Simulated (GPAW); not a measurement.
# linear Fe chain, spacing 2.458 A: parallel, opposed and spinless runs

Does linear Fe chain, spacing 2.458 A prefer parallel or opposed moments, or none?

Main program and level: GPAW 26.7.0; PBE; plane waves with GPAW's PAW setups, scalar-relativistic.

Report form: the programs' logs are mostly left out.

## 1. Starting point

The cell holds 1 atom: 1 Fe. Its edges and angles: a = 12.000 Å, b = 12.000 Å, c = 2.458 Å, α = 90.0°, β = 90.0°, γ = 90.0°. model lattice. Vacuum lies along a and b. The structure's axis is c.

## 2. Start 1: ferro +

Parallel moments need no larger cell; this start tests for a ferromagnetic state only.

order1.py reads:

```python
import json
import numpy as np
from ase import Atoms
from ase.parallel import paropen, parprint
from gpaw import GPAW

atoms = Atoms(['Fe'],
    cell=[[12.0, 0.0, 0.0],
         [0.0, 12.0, 0.0],
         [0.0, 0.0, 2.458]],
    scaled_positions=[[0.5, 0.5, 0.0]],
    pbc=True,
    magmoms=[2.8])
atoms.calc = GPAW(mode={'name': 'pw', 'ecut': 440.0},
    xc='PBE',
    kpts={'size': (1, 1, 12), 'gamma': True},
    occupations={'name': 'fermi-dirac', 'width': 0.1},
    convergence={'density': 1e-05, 'energy': 1e-05},
    maxiter=200,
    txt='order1.txt')
e = atoms.get_potential_energy(force_consistent=True)
res = {'free_energy': e, 'energy_sigma0': atoms.get_potential_energy(), 'fermi_energy': atoms.calc.get_fermi_level()}
res['moments'] = atoms.get_magnetic_moments().tolist()
res['total'] = atoms.get_magnetic_moment()
parprint('site moments (muB):', np.round(res['moments'], 3))
parprint(f"total moment: {res['total']:.3f} muB")
parprint(f'free energy: {e:.6f} eV')
atoms.calc.write('order1.gpw')
with paropen('results.json', 'w') as f:
    json.dump(res, f)
```

The run is started by

```
> OMP_NUM_THREADS=1 python3 order1.py > order1.log
```

The job ended after 36 s (1 MPI rank of AMD EPYC 7R43, shared host; peak memory 0.26 GiB).

Numbers from this step:

- magnetization: 3.498 μB
- final state: ferromagnetic
- largest moment: 3.112 μB

After 23 cycles the largest moment stands at 3.11 μB.

## 3. Start 2: antiferro q=(0,0,1/2) +-

Another pattern of signs weighs the neighbour shells otherwise.

The cell is doubled to 2 atoms to hold this order. Its mesh is chosen so that both cells sample the same points.

order2.py is the script of step 2 with these lines changed:

```diff
@@ -6,12 +6,13 @@
 
-atoms = Atoms(['Fe'],
+atoms = Atoms(['Fe', 'Fe'],
     cell=[[12.0, 0.0, 0.0],
          [0.0, 12.0, 0.0],
-         [0.0, 0.0, 2.458]],
-    scaled_positions=[[0.5, 0.5, 0.0]],
+         [0.0, 0.0, 4.916]],
+    scaled_positions=[[0.5, 0.5, 0.0],
+         [0.5, 0.5, 0.5]],
     pbc=True,
-    magmoms=[2.8])
+    magmoms=[2.8, -2.8])
 atoms.calc = GPAW(mode={'name': 'pw', 'ecut': 440.0},
     xc='PBE',
-    kpts={'size': (1, 1, 12), 'gamma': True},
+    kpts={'size': (1, 1, 6), 'gamma': True},
     occupations={'name': 'fermi-dirac', 'width': 0.1},
@@ -19,3 +20,3 @@
     maxiter=200,
-    txt='order1.txt')
+    txt='order2.txt')
 e = atoms.get_potential_energy(force_consistent=True)
@@ -27,3 +28,3 @@
 parprint(f'free energy: {e:.6f} eV')
-atoms.calc.write('order1.gpw')
+atoms.calc.write('order2.gpw')
 with paropen('results.json', 'w') as f:
```

The run is started by

```
> OMP_NUM_THREADS=1 python3 order2.py > order2.log
```

It took 82 s on 1 MPI rank; peak memory 0.39 GiB.

This step gave:

| Quantity | Value |
| --- | --- |
| magnetization | 0 μB |
| final state | antiferromagnetic |
| largest moment | 2.973 μB |

It lies 247 meV a seeded atom over the first start, and its largest moment is 2.97 μB against 3.11 μB.

## 4. Start 3: no spin polarisation

A run without seeds gives the energy of the state without moments.

nospin.py reads:

```python
import json
import numpy as np
from ase import Atoms
from ase.parallel import paropen, parprint
from gpaw import GPAW

atoms = Atoms(['Fe'],
    cell=[[12.0, 0.0, 0.0],
         [0.0, 12.0, 0.0],
         [0.0, 0.0, 2.458]],
    scaled_positions=[[0.5, 0.5, 0.0]],
    pbc=True)
atoms.calc = GPAW(mode={'name': 'pw', 'ecut': 440.0},
    xc='PBE',
    kpts={'size': (1, 1, 12), 'gamma': True},
    occupations={'name': 'fermi-dirac', 'width': 0.1},
    convergence={'density': 1e-05, 'energy': 1e-05},
    maxiter=200,
    txt='nospin.txt')
e = atoms.get_potential_energy(force_consistent=True)
res = {'free_energy': e, 'energy_sigma0': atoms.get_potential_energy(), 'fermi_energy': atoms.calc.get_fermi_level()}
parprint(f'free energy: {e:.6f} eV')
atoms.calc.write('nospin.gpw')
with paropen('results.json', 'w') as f:
    json.dump(res, f)
```

The run is started by

```
> OMP_NUM_THREADS=1 python3 nospin.py > nospin.log
```

It took 14 s on 1 MPI rank; peak memory 0.2 GiB.

Numbers from this step:

```yaml
final_state: non-magnetic (no spin polarisation)
```

It lies 1486 meV a seeded atom over the first start.

## 5. Another try

A slip in the input shows what the program catches and what it lets pass.

run.py reads:

```python
import json
import numpy as np
from ase import Atoms
from ase.parallel import paropen, parprint
from gpaw import GPAW

atoms = Atoms(['Fe'],
    cell=[[12.0, 0.0, 0.0],
         [0.0, 12.0, 0.0],
         [0.0, 0.0, 2.458]],
    scaled_positions=[[0.5, 0.5, 0.0]],
    pbc=True,
    magmoms=[2.8])
atoms.calc = GPAW(mode={'name': 'pw', 'ecut': 440.0},
    xc='PBE',
    kpts={'size': (1, 1, 12), 'gamma': True},
    occupations={'name': 'fermi-dirac', 'width': 0.1},
    convergence={'density': 1e-05, 'energy': 1e-05},
    maxiter=50,
    mixer={'method': 'sum', 'backend': 'pulay', 'beta': 0.002, 'nmaxold': 1, 'weight': 100},
    txt='run.txt')
e = atoms.get_potential_energy(force_consistent=True)
res = {'free_energy': e, 'energy_sigma0': atoms.get_potential_energy(), 'fermi_energy': atoms.calc.get_fermi_level()}
res['moments'] = atoms.get_magnetic_moments().tolist()
res['total'] = atoms.get_magnetic_moment()
parprint('site moments (muB):', np.round(res['moments'], 3))
parprint(f"total moment: {res['total']:.3f} muB")
parprint(f'free energy: {e:.6f} eV')
atoms.calc.write('run.gpw')
with paropen('results.json', 'w') as f:
    json.dump(res, f)
```

The run is started by

```
> OMP_NUM_THREADS=1 python3 run.py > run.log
```

It took 75 s on 1 MPI rank; peak memory 0.23 GiB.

The run stopped without converging, so none of its numbers is a property of the system.

The fault put into the input: mixing far too weak.

Each cycle moves so little that the limit comes first; a larger step or a mixer with history is the cure.

## 6. Energies of the orders

These are free energies at a smearing of 0.1 eV, so its entropy term is in the differences. They are divided by the number of seeded atoms, so that cells of unlike size compare. Wavevectors q in the names are fractions of the reciprocal vectors of the first run's cell.

Orders:

```
                   start        final state  typed order kept  energy over the lowest (meV a seeded atom)  largest site moment (μB)  net moment (μB a primitive cell)  mesh matched  CPU time (s)
                 ferro +      ferromagnetic               yes                                           0                     3.112                             3.498           yes          35.7
antiferro q=(0,0,1/2) +-  antiferromagnetic               yes                                       246.7                     2.973                           5.89e-5           yes         82.36
    no spin polarisation       non-magnetic                 -                                        1486                         0                                 0           yes         13.39
```

## 7. What came out

```yaml
lowest_state_found: ferromagnetic (typed ferro +)
largest_site_moment: 3.11 μB
next_state: antiferromagnetic, 247 meV a seeded atom higher
energy_gained_by_spin_polarisation: 1486 meV a seeded atom
```

In words: The lowest state found is ferromagnetic, reached from the start ferro +, with moments up to 3.11 μB. The next state costs 247 meV a seeded atom. This is the lowest of 3 finished starts, no proof of the ground state.

[Logs and program files are shortened in this print: banners, set-up blocks, solver, clock and traceback lines can be left out without a mark of their own.]

[Logs are printed without paths, hosts, clocks, repeated set-up lines and the standing remarks that a program may print on its own settings, such as how far it seeks lower states.]

[Hosts, paths, dates, database ids (printed as entryN), source tags and the programs' standing remarks are cut or masked in the printed files.]

[Where a cell is said to come from a database of computed structures, the database is the Materials Project.]
